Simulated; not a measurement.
**Mg(0001) film of 5 layers: electron–phonon coupling and resistivity**

How good a conductor is Mg(0001) film of 5 layers when only phonons scatter, and how much computing does the answer need?

Program: an electronic-structure code. Level of theory: DFT PBEsol, scalar-relativistic, plane waves, PAW, in the first sound run; inputs show where later runs differ. Results are calculated unless marked as measured.

## Step 1: The structure

The cell holds 5 atoms: 5 Mg. Cell: a = 3.204 Å, b = 3.204 Å, c = 21.465 Å, α = 90.0°, β = 90.0°, γ = 120.0°. It derives from Mg. Vacuum lies along c.

## Step 2: Relaxation

The structure is brought to rest under this functional.

The input, input.yaml:

```yaml
crystal:
  lattice:
    - [3.2041, 0.0, 0.0]
    - [-1.60205, 2.77483, 0.0]
    - [0.0, 0.0, 21.46454]
  atoms:
    - { symbol: Mg, position: [0.33333333, 0.66666667, 0.25623662] }
    - { symbol: Mg, position: [0.66666667, 0.33333333, 0.37811831] }
    - { symbol: Mg, position: [0.33333333, 0.66666667, 0.5] }
    - { symbol: Mg, position: [0.66666667, 0.33333333, 0.62188169] }
    - { symbol: Mg, position: [0.33333333, 0.66666667, 0.74376338] }
  periodic: [true, true, false]
kpoints:
  mp_grid: { grid: [9, 9, 1] }
hamiltonian:
  xc: pbesol
scf:
  occupations: { method: gaussian, width: 0.1 }
output:
  forces: true
  stress: true
  eigenvalues: true
  write_density: true
  write_potential: true
  elf: true
  volumetric_format: npy
relax:
  adjacent_minimum: "off"
  f_tol: 0.005
  max_steps: 80
  cell: { stress_2d_tol: 0.02 }
```

Command:

```sh
dft run input.yaml --threads 4 --pin off --max-ram 16384MiB --backend cpu --events-out ev --progress --plain --runs-dir out
```

Numbers of over 12 decimals in the logs are rounded to 6 here.

What it wrote:

```text
Warning: crystal.periodic: the lattice vector that does not repeat stood 0.000° off the slab's normal, 21.465 Å along it as the deck builds it. The run solves the slab on a vector along the normal, 44.729 Å long, with every atom where it was (on the deck's vector they left 11.00 Å outside them, and the widest stretch free of ions among them is 2.62 Å). A fractional position that the run reports is one of the run's ce [...]
crystal.periodic: the lattice vector that does not repeat stood 0.000° off the slab's normal, 21.465 Å along it as the deck builds it. The run solves the slab on a vector along the normal, 44.729 Å long, with every atom where it was (on the deck's vector they left 11.00 Å outside them, and the widest stretch free of ions among them is 2.62 Å). A fractional position that the run reports is one of the run's cell, which [...]
Engine: dft, aarch64-unknown-linux-gnu
Pseudopotentials: kind: paw
Pseudopotential: Mg, paw, valence charge 10, recommended cutoff 420 eV (normal), Mg.paw
Functional definition: PBEsol
  exchange = pbesol_x
  correlation = pbesol_c
Crystal: 5 atoms, lattice volume = 397.679 Å³
Basis set: ecut = 420 eV, 7865 PW (Γ), exchange–correlation on 48×48×600 points (8 copies of the dense FFT grid, shifted against one another)
Bands: 30, of which v1, the nominal top of the filled ones, is band 25 counted from 1 (24 counted from 0)
Symmetry: 12 space group operations
Space group: P-6m2 (ITA 187), of the structure as read, at distance tolerance 7.4e-5 Å
k-points: 12 of 81 (time reversal used)
Non-local potential: Mg, projectors of the file, l = 0: 3, l = 1: 2, l = 2: 1
PAW form: soft (Blöchl's): semilocal exchange-correlation on the pseudo side does not see the compensation charge
PAW frozen core: Mg, regenerated for the run's functional, and the local potential with it (the file was generated under x = pbe(κ = 0.804, μ = 0.219515), c = pbe(β = 0.066725))
PAW one-centre angular grid: Mg, 110 points (default); XC on 64 Gauss nodes
Initial density: superposition of atomic densities (neutral atoms: chi_scale 0, normalization atom), corrected by the library's trained network
Initial wavefunctions: pseudopotential atomic-orbital guess
Functional: x = pbesol(κ = 0.804, μ = 0.123457), c = pbesol(β = 0.046)
SCF iter   1: F=—  HF=-9559.526714 eV  |F-HF|=—  |Δ(HF+E_count)|=         —  Δρ=1.10e-3  dr2=1.54e-2  ethr=1.77e-3  ⟨swp⟩=14.0  Hψ=2234  notcnv=0
preconditioner: auto → LDOS  [metal: Δε(μ)=0.053 eV  Ē_g=4.635 eV  σ=0.100 eV  W_gap=0.27  n_scr=26 (ndim 8)  ℏωp=5.9 eV  f_vac=0.663  D(μ)=3.98/eV (n_scr^D=18)  β→1.0]
SCF iter   2: F=—  HF=-9559.523675 eV  |F-HF|=—  |Δ(HF+E_count)|=   3.04e-3  Δρ=5.83e-4  dr2=1.16e-3  ethr=3.08e-5  ⟨swp⟩=2.1  Hψ=771  notcnv=0  defer=2
SCF iter   3: F=—  HF=-9559.523051 eV  |F-HF|=—  |Δ(HF+E_count)|=   6.24e-4  Δρ=1.60e-4  dr2=2.79e-4  ethr=2.31e-6  ⟨swp⟩=2.1  Hψ=666  notcnv=0  defer=2
SCF iter   4: F=—  HF=-9559.523014 eV  |F-HF|=—  |Δ(HF+E_count)|=   3.64e-5  Δρ=5.93e-5  dr2=1.00e-4  ethr=5.58e-7  ⟨swp⟩=2.0  Hψ=426  notcnv=0  defer=2
SCF iter   5: F=—  HF=-9559.523009 eV  |F-HF|=—  |Δ(HF+E_count)|=   5.04e-6  Δρ=1.39e-5  dr2=6.25e-6  ethr=2.01e-7  ⟨swp⟩=1.7  Hψ=383  notcnv=0  defer=2
SCF iter   6: F=—  HF=-9559.522971 eV  |F-HF|=—  |Δ(HF+E_count)|=   3.80e-5  Δρ=2.41e-6  dr2=3.91e-7  ethr=1.25e-8  ⟨swp⟩=2.0  Hψ=438  notcnv=0  defer=2
iter 7 did not close the SCF: its close was put off until two iterations running show no level that it waits for move by more than its bar (scf_convergence_deferred on its scf_iter line)
SCF iter   7: F=-9559.522971 eV  HF=-9559.522971 eV  |F-HF|=8.20e-9  |Δ(HF+E_count)|=   4.60e-9  Δρ=5.37e-7  dr2=2.14e-9  ethr=2.00e-10  ⟨swp⟩=18.8  Hψ=2935  notcnv=0
SCF iter   8: F=-9559.522971 eV  HF=-9559.522971 eV  |F-HF|=1.55e-9  |Δ(HF+E_count)|=   7.51e-9  Δρ=1.87e-7  dr2=2.68e-10  ethr=4.27e-12  ⟨swp⟩=7.2  Hψ=2128  notcnv=0
SCF 1 converged in 8 iterations: F = -9559.522971 eV  dr2 = 2.68e-10
  greatest PAW one-centre occupation: 1.000 electrons in one spin orbital (limit 2), on the Mg atom at site 2 (counted from 0), in its partial waves of l = 0
relax step   1: F+E_penalty+E_count = -9559.52297111 eV  Δ(F+E_penalty+E_count) = +0.000e0 eV  max|allowed force component| = 7.149e-2 eV/Å  Δτ_max = 0.0000 Å  P = -2.295 N/m  Ω = 397.679 Å³  fix = [c, alpha, beta]  reactions: c -0.000 N/m  (8 SCF iters, dr2 threshold 1.00e-7 eV, accepted)
Crystal: 5 atoms, lattice volume = 389.862 Å³
Basis set: ecut = 420 eV, 7637 PW (Γ), exchange–correlation on 48×48×600 points (8 copies of the dense FFT grid, shifted against one another)
Initial density: handed on by an earlier stage of this run
Initial wavefunctions: those handed on with the density
iter 1 solved again at ethr=8.57e-5 eV; its pass at ethr=3.10e-3 eV (dr2=4.28e-2 eV) is discarded
SCF iter   1: F=—  HF=-9559.553112 eV  |F-HF|=—  |Δ(HF+E_count)|=         —  Δρ=9.40e-4  dr2=3.74e-2  ethr=8.57e-5  ⟨swp⟩=2.5  Hψ=2517  notcnv=0
preconditioner: auto → LDOS  [metal: Δε(μ)=0.031 eV  Ē_g=4.727 eV  σ=0.100 eV  W_gap=0.17  n_scr=26 (ndim 8)  ℏωp=5.9 eV  f_vac=0.670  D(μ)=4.16/eV (n_scr^D=18)  β→1.0]
SCF iter   2: F=—  HF=-9559.552048 eV  |F-HF|=—  |Δ(HF+E_count)|=   1.06e-3  Δρ=3.44e-4  dr2=6.57e-3  ethr=7.48e-5  ⟨swp⟩=1.8  Hψ=408  notcnv=0
SCF iter   3: F=—  HF=-9559.551618 eV  |F-HF|=—  |Δ(HF+E_count)|=   4.30e-4  Δρ=1.24e-4  dr2=6.68e-4  ethr=1.31e-5  ⟨swp⟩=2.1  Hψ=430  notcnv=0
SCF iter   4: F=—  HF=-9559.551579 eV  |F-HF|=—  |Δ(HF+E_count)|=   3.94e-5  Δρ=4.11e-5  dr2=3.17e-5  ethr=1.34e-6  ⟨swp⟩=2.1  Hψ=449  notcnv=0
SCF iter   5: F=—  HF=-9559.551560 eV  |F-HF|=—  |Δ(HF+E_count)|=   1.89e-5  Δρ=1.06e-5  dr2=1.09e-6  ethr=6.35e-8  ⟨swp⟩=3.0  Hψ=457  notcnv=0
iter 6 did not close the SCF: its close was put off until two iterations running show no level that it waits for move by more than its bar (scf_convergence_deferred on its scf_iter line)
SCF iter   6: F=-9559.551560 eV  HF=-9559.551560 eV  |F-HF|=1.13e-9  |Δ(HF+E_count)|=   3.74e-7  Δρ=2.70e-6  dr2=5.64e-8  ethr=1.00e-9  ⟨swp⟩=17.5  Hψ=3172  notcnv=0
iter 7 did not close the SCF: its close was put off until two iterations running show no level that it waits for move by more than its bar (scf_convergence_deferred on its scf_iter line)
SCF iter   7: F=-9559.551560 eV  HF=-9559.551560 eV  |F-HF|=1.12e-8  |Δ(HF+E_count)|=   2.25e-8  Δρ=1.01e-6  dr2=3.39e-9  ethr=1.13e-10  ⟨swp⟩=9.2  Hψ=2385  notcnv=0
SCF iter   8: F=-9559.551560 eV  HF=-9559.551560 eV  |F-HF|=2.29e-9  |Δ(HF+E_count)|=   9.76e-9  Δρ=1.49e-7  dr2=1.75e-10  ethr=6.78e-12  ⟨swp⟩=8.3  Hψ=2227  notcnv=0
SCF 2 converged in 8 iterations: F = -9559.551560 eV  dr2 = 1.75e-10
relax step   2: F+E_penalty+E_count = -9559.55156027 eV  Δ(F+E_penalty+E_count) = -2.859e-2 eV  max|allowed force component| = 1.919e-2 eV/Å  Δτ_max = 0.0950 Å  P = -0.994 N/m  Ω = 389.862 Å³  energy of the carried Pulay correction = +3.123e-5 eV  fix = [c, alpha, beta]  reactions: c -0.000 N/m  (8 SCF iters, dr2 threshold 5.00e-7 eV, accepted)
Crystal: 5 atoms, lattice volume = 383.774 Å³
Basis set: ecut = 420 eV, 7409 PW (Γ), exchange–correlation on 48×48×600 points (8 copies of the dense FFT grid, shifted against one another)
iter 1 solved again at ethr=2.01e-6 eV; its pass at ethr=3.10e-3 eV (dr2=1.01e-3 eV) is discarded
SCF iter   1: F=—  HF=-9559.555834 eV  |F-HF|=—  |Δ(HF+E_count)|=         —  Δρ=2.04e-4  dr2=1.00e-3  ethr=2.01e-6  ⟨swp⟩=4.0  Hψ=2367  notcnv=0
preconditioner: auto → LDOS  [metal: Δε(μ)=0.036 eV  Ē_g=4.740 eV  σ=0.100 eV  W_gap=0.20  n_scr=26 (ndim 8)  ℏωp=6.0 eV  f_vac=0.669  D(μ)=4.39/eV (n_scr^D=20)  β→1.0]
SCF iter   2: F=—  HF=-9559.555603 eV  |F-HF|=—  |Δ(HF+E_count)|=   2.31e-4  Δρ=6.86e-5  dr2=4.77e-5  ethr=2.01e-6  ⟨swp⟩=2.0  Hψ=411  notcnv=0
SCF iter   3: F=—  HF=-9559.555601 eV  |F-HF|=—  |Δ(HF+E_count)|=   2.26e-6  Δρ=2.35e-5  dr2=1.17e-5  ethr=9.54e-8  ⟨swp⟩=2.7  Hψ=468  notcnv=0
SCF iter   4: F=—  HF=-9559.555602 eV  |F-HF|=—  |Δ(HF+E_count)|=   1.04e-6  Δρ=7.20e-6  dr2=2.75e-6  ethr=2.34e-8  ⟨swp⟩=2.3  Hψ=423  notcnv=0
SCF iter   5: F=-9559.555602 eV  HF=-9559.555602 eV  |F-HF|=1.11e-7  |Δ(HF+E_count)|=   1.59e-7  Δρ=2.26e-6  dr2=2.34e-7  ethr=1.00e-9  ⟨swp⟩=15.0  Hψ=3197  notcnv=0
SCF 3 converged in 5 iterations: F = -9559.555602 eV  dr2 = 2.34e-7
relax step   3: F+E_penalty+E_count = -9559.55560199 eV  Δ(F+E_penalty+E_count) = -4.042e-3 eV  max|allowed force component| = 8.221e-4 eV/Å  Δτ_max = 0.0106 Å  P = +0.090 N/m  Ω = 383.774 Å³  energy of the carried Pulay correction = +5.599e-5 eV  fix = [c, alpha, beta]  reactions: c +0.000 N/m  (5 SCF iters, dr2 threshold 5.00e-7 eV, accepted)
[...]
relax step   4: F+E_penalty+E_count = -9559.55563307 eV  Δ(F+E_penalty+E_count) = -3.108e-5 eV  max|allowed force component| = 2.922e-4 eV/Å  Δτ_max = 0.0014 Å  P = -0.001 N/m  Ω = 384.278 Å³  energy of the carried Pulay correction = +5.392e-5 eV  fix = [c, alpha, beta]  reactions: c -0.000 N/m  (5 SCF iters, dr2 threshold 4.81e-9 eV, accepted)
Initial wavefunctions: pseudopotential atomic-orbital guess (no wavefunctions were taken with the density)
iter 1 solved again at ethr=7.81e-7 eV; its pass at ethr=3.10e-3 eV (dr2=3.91e-4 eV) is discarded
SCF iter   1: F=—  HF=-9559.555596 eV  |F-HF|=—  |Δ(HF+E_count)|=         —  Δρ=4.74e-6  dr2=1.49e-8  ethr=7.81e-7  ⟨swp⟩=4.6  Hψ=3241  notcnv=0
eigensolver tolerance schedule: the retry pair's looser diagonalisation over-reported the residual by 26230.27 of it (diagonalisation noise at an unbounded share of the residual, at the tolerance the schedule requests for it); recorded, not acted on — ethr = c·dr2/N_el stays at c = 1.0e-1
preconditioner: auto → LDOS  [metal: Δε(μ)=0.036 eV  Ē_g=4.730 eV  σ=0.100 eV  W_gap=0.20  n_scr=26 (ndim 8)  ℏωp=6.0 eV  f_vac=0.670  D(μ)=4.39/eV (n_scr^D=20)  β→1.0]
SCF iter   2: F=—  HF=-9559.555573 eV  |F-HF|=—  |Δ(HF+E_count)|=   2.24e-5  Δρ=2.30e-6  dr2=7.53e-9  ethr=2.98e-11  ⟨swp⟩=5.7  Hψ=1172  notcnv=0
SCF iter   3: F=—  HF=-9559.555573 eV  |F-HF|=—  |Δ(HF+E_count)|=   6.76e-9  Δρ=6.14e-7  dr2=9.13e-10  ethr=1.51e-11  ⟨swp⟩=2.1  Hψ=644  notcnv=0
SCF iter   4: F=—  HF=-9559.555573 eV  |F-HF|=—  |Δ(HF+E_count)|=  2.18e-10  Δρ=9.79e-8  dr2=1.08e-10  ethr=1.83e-12  ⟨swp⟩=2.1  Hψ=627  notcnv=0
SCF iter   5: F=—  HF=-9559.555573 eV  |F-HF|=—  |Δ(HF+E_count)|=  3.49e-10  Δρ=2.23e-8  dr2=1.54e-11  ethr=1.00e-12  ⟨swp⟩=1.4  Hψ=373  notcnv=0
SCF iter   6: F=—  HF=-9559.555573 eV  |F-HF|=—  |Δ(HF+E_count)|=  3.27e-11  Δρ=7.86e-9  dr2=3.09e-12  ethr=1.00e-12  ⟨swp⟩=1.8  Hψ=381  notcnv=0
SCF iter   7: F=-9559.555573 eV  HF=-9559.555573 eV  |F-HF|=2.73e-11  |Δ(HF+E_count)|=  1.82e-11  Δρ=3.82e-9  dr2=1.40e-13  ethr=1.00e-12  ⟨swp⟩=11.7  Hψ=1836  notcnv=0
SCF 5 converged in 7 iterations: F = -9559.555573 eV  dr2 = 1.40e-13
relax step   5: F+E_penalty+E_count = -9559.55557342 eV  Δ(F+E_penalty+E_count) = +5.965e-5 eV  max|allowed force component| = 2.937e-4 eV/Å  Δτ_max = 0.0000 Å  P = -0.000 N/m  Ω = 384.278 Å³  fix = [c, alpha, beta]  reactions: c -0.000 N/m  stress off target by 4.76e-4 N/m on what of the cell is left free  SCF on the basis re-selected at this cell (its energy is not comparable with the rows above)  (7 SCF iters)
basis re-selected at this cell: Δ(F+E_penalty+E_count) = +5.965e-5 eV, ΔP = +0.001 N/m vs the last step (what re-selecting the basis moved, of the pressure what is left beyond the Pulay correction that the steps carried, after the strain that the cell walked since its last selection, with what the two solves' SCF thresholds leave and, on support functions, any second-order correction that the steps lacked; it is no m [...]
SCF converged after 7 iterations
Free energy (F): -9559.555573 eV
Harris-Foulkes:  -9559.555573 eV  (|F-HF|=2.73e-11)
Internal energy: -9559.533612 eV  (E = F + TS)
E sigma→0 (E₀):  -9559.544593 eV
Entropy (-TS):   -0.021962 eV (-4.392 meV/atom)
Fermi energy:    -3.714302 eV
--- Per-component energies (eV) ---
  E_band       = -2247.281217
  E_kinetic    = 373.998597
  E_local      = -191510.662556  (includes V_loc(G=0)·N_el)
  E_nonlocal   = 482.129241
  E_hartree    = 94361.647089
  E_xc         = -139.872007
  E_vxc        = -181.334559  (∫ρ·V_xc dr)
  E_paw        = -1406.509464  (= ΣΔE_a)
  E_vpaw       = -134.706071  (= ΣTr[D̂ρ^β])
  E_aug_tail   = -0.000011  (compensation charges beyond the density's cutoff)
  E_ewald      = 88279.441188
  E_core_change = 0.294311  (= ΣΔE_core)
  E_smearing   = -0.021962  (= −TS)
  E_closure    = 0.000000  (closes the sum)
  Σ components = -9559.555573   (vs F -9559.555573, Δ=0.00e0)
--- Forces (eV/Å), atoms counted from 1 ---
  atom   1  Mg     0.00000000    -0.00000000     0.00029371
  atom   2  Mg    -0.00000000     0.00000000    -0.00008870
  atom   3  Mg     0.00000000    -0.00000000    -0.00000000
  atom   4  Mg    -0.00000000     0.00000000     0.00008870
  atom   5  Mg     0.00000000    -0.00000000    -0.00029371
  max |Σ_I F_I| component: 9.25e-18 eV/Å
--- 2D stress c σ (N/m, compression-positive) ---
       -0.000476       0.000000      -0.000000
        0.000000      -0.000476      -0.000000
       -0.000000      -0.000000      -0.000000
  P = ½ c Tr σ = -0.0005 N/m
--- Band table (eV; the first three rows and the last of 12) ---
  k-point 0: bands = [... 21 lower, -10.0525, -9.1551, -7.9409, -6.3728, -4.9426, -2.9809, -1.3953 (-1.3954°), -0.3727, ... 1 higher]
  k-point 1: bands = [... 21 lower, -9.8034, -8.9080, -7.6961, -6.1294, -4.7110, -2.7476, -1.1613 (-1.1614°), -0.1316, ... 1 higher]
  k-point 2: bands = [... 21 lower, -9.0608, -8.1714, -6.9667, -5.4070, -4.0160, -2.0689, -0.4942 (-0.4943°), 0.5632, ... 1 higher]
  k-point 11: bands = [... 21 lower, -4.1255, -4.0859, -3.7512, -3.6849, -3.4908, -3.1949, -2.8713, -1.8050, ... 1 higher]
  ° read free of the cell's end (the report's vacuum.weakly_bound_levels)
--- Relaxed structure (4 steps of the walk, 4 accepted, 1 SCFs on fresh bases) ---
  F+E_penalty+E_count = -9559.55557342 eV   max|allowed force component| = 2.937e-4 eV/Å   (the final SCF, on the basis selected at the relaxed cell)
  cell:  # Å, volume = 384.2783 Å³
    - [3.149652, 0.0, 0]
    - [-1.574826, 2.727679, 0]
    - [0, 0, 44.729075]
  atoms:
    - { symbol: Mg, position: [0.333333, 0.666667, 0.124879] }
    - { symbol: Mg, position: [0.666667, 0.333333, 0.182971] }
    - { symbol: Mg, position: [0.333333, 0.666667, 0.239939] }
    - { symbol: Mg, position: [0.666667, 0.333333, 0.296908] }
    - { symbol: Mg, position: [0.333333, 0.666667, 0.355000] }
```

Run time: 20 s. Hardware: 4 threads of Arm Neoverse V1, shared host; peak memory 0.68 GiB; 76 s of CPU time.

The steps of the relaxation:

```
step  energy less that of the first step (eV)  largest force component (eV/Å)  volume (Å³)
   1                                   0.0000                          0.0715       397.68
   2                                  -0.0286                          0.0192       389.86
   3                                  -0.0326                          0.0008       383.77
   4                                  -0.0327                          0.0003       384.28
  5*                                  -0.0326                          0.0003       384.28
```

Relaxation steps marked * repeat the geometry before them on a plane-wave basis chosen anew for their cell, so energy and pressure can jump there.

The run keeps the 12 symmetry operations that it works with, so distortions that break them were not tested.

```
cell as run  before  after  change
      a (Å)   3.204  3.150  -1.7 %
      b (Å)   3.204  3.150  -1.7 %
```

The atoms that moved most (Å, along periodic axes as changes of fractional coordinates times the final cell, across vacuum about the mean position):

```
atom     dx     dy      dz  length
 Mg1  0.000  0.000   0.086   0.086
 Mg5  0.000  0.000  -0.086   0.086
 Mg4  0.000  0.000  -0.068   0.068
 Mg2  0.000  0.000   0.068   0.068
```

Final coordinates:

```cif
data_structure
_symmetry_space_group_name_H-M 'P 1'
_symmetry_Int_Tables_number 1
_cell_length_a 3.1497
_cell_length_b 3.1497
_cell_length_c 44.7291
_cell_angle_alpha 90.000
_cell_angle_beta 90.000
_cell_angle_gamma 120.000
_cell_volume 384.28
loop_
_atom_site_label
_atom_site_type_symbol
_atom_site_fract_x
_atom_site_fract_y
_atom_site_fract_z
_atom_site_occupancy
Mg1 Mg 0.33333 0.66667 0.12488 1
Mg2 Mg 0.66667 0.33333 0.18297 1
Mg3 Mg 0.33333 0.66667 0.23994 1
Mg4 Mg 0.66667 0.33333 0.29691 1
Mg5 Mg 0.33333 0.66667 0.35500 1
```

Numbers from this step:

```yaml
metallic_on_mesh: yes
gap_on_the_k_mesh: 0 eV
```

ELF in the ca plane at fractional y = 0.667, with atoms of Mg within 0.2 Å of it. It is the smooth field of the valence electrons, not physical close to the nuclei.

Values, 5 rows by 16 columns, each cell a mean:
```
0.64 0.53 0.35 0.07 0.37 0.52 0.51 0.41 0.07 0.31 0.52 0.63 0.58 0.19 0.02 0.00
0.31 0.32 0.43 0.18 0.45 0.30 0.27 0.47 0.19 0.41 0.34 0.29 0.49 0.18 0.02 0.00
0.25 0.21 0.54 0.60 0.55 0.22 0.23 0.50 0.60 0.57 0.20 0.28 0.25 0.18 0.02 0.00
0.29 0.24 0.54 0.67 0.54 0.25 0.27 0.49 0.67 0.59 0.23 0.32 0.21 0.17 0.02 0.00
0.17 0.20 0.49 0.33 0.51 0.19 0.17 0.50 0.33 0.49 0.23 0.16 0.40 0.18 0.02 0.00
```
Columns run along c (16.0 Å, from fractional 0.11 to 0.47 of the cell), rows up along a (3.1 Å). Atoms in or near the plane, at fractional coordinates: Mg at (0.12, 0.33), Mg at (0.24, 0.33), Mg at (0.35, 0.33).

Electrostatic potential energy in the ca plane at fractional y = 0.667, with atoms of Mg within 0.2 Å of it. With pseudopotentials it is smooth inside the atoms' cores, unlike the true potential.

Values in eV, 5 rows by 16 columns, each cell a mean:
```
 -4  -3  -4 -11  -4  -3  -3  -4 -10  -5  -3  -4  -1   0   0   0
 -8  -6  -4  -8  -4  -7  -7  -4  -8  -4  -6  -8  -2   0   0   0
-36 -26  -3  -3  -3 -29 -33  -4  -3  -3 -22 -40  -5  -1   0   0
-46 -34  -3  -2  -3 -37 -43  -4  -2  -3 -28 -51  -6  -1   0   0
-14 -11  -3  -6  -3 -11 -13  -3  -6  -4  -9 -15  -3   0   0   0
```
Columns run along c (16.0 Å, from fractional 0.11 to 0.47 of the cell; values clipped at the 3rd and 97th percentile), rows up along a (3.1 Å). Atoms in or near the plane, at fractional coordinates: Mg at (0.12, 0.33), Mg at (0.24, 0.33), Mg at (0.35, 0.33).

Valence density in the ca plane at fractional y = 0.667, with atoms of Mg within 0.2 Å of it. It is the smooth field of the valence electrons, not physical close to the nuclei.

Ten steps, logarithmic in the rise over the least value, from '0' (0 e/Å³) to '9' (21 e/Å³), each cell a mean:
```
00000000011000000000000110000000000000000000
00000000011000000000000110000000000000000000
00100000000000001000000000000010000000000000
13431000000000124310000000000244100000000000
28972000000000279831000000001698400000000000
38982000000000279841000000001799400000000000
14541000000000135410000000001355100000000000
01110000000000001100000000000011000000000000
```
Columns run along c (16.0 Å, from fractional 0.11 to 0.47 of the cell), rows up along a (3.1 Å). Atoms in or near the plane, at fractional coordinates: Mg at (0.12, 0.33), Mg at (0.24, 0.33), Mg at (0.35, 0.33).

The relaxation ends with a largest force component of 2.9e-4 eV/Å.

(Part 1 of 4 ends here.)

[Logs are printed without paths, hosts, clocks, repeated set-up lines and the standing remarks that a program may print on its own settings, such as how far it seeks lower states.]

[Hosts, paths, dates, database ids (printed as entryN), source tags and the programs' standing remarks are cut or masked in the printed files.]
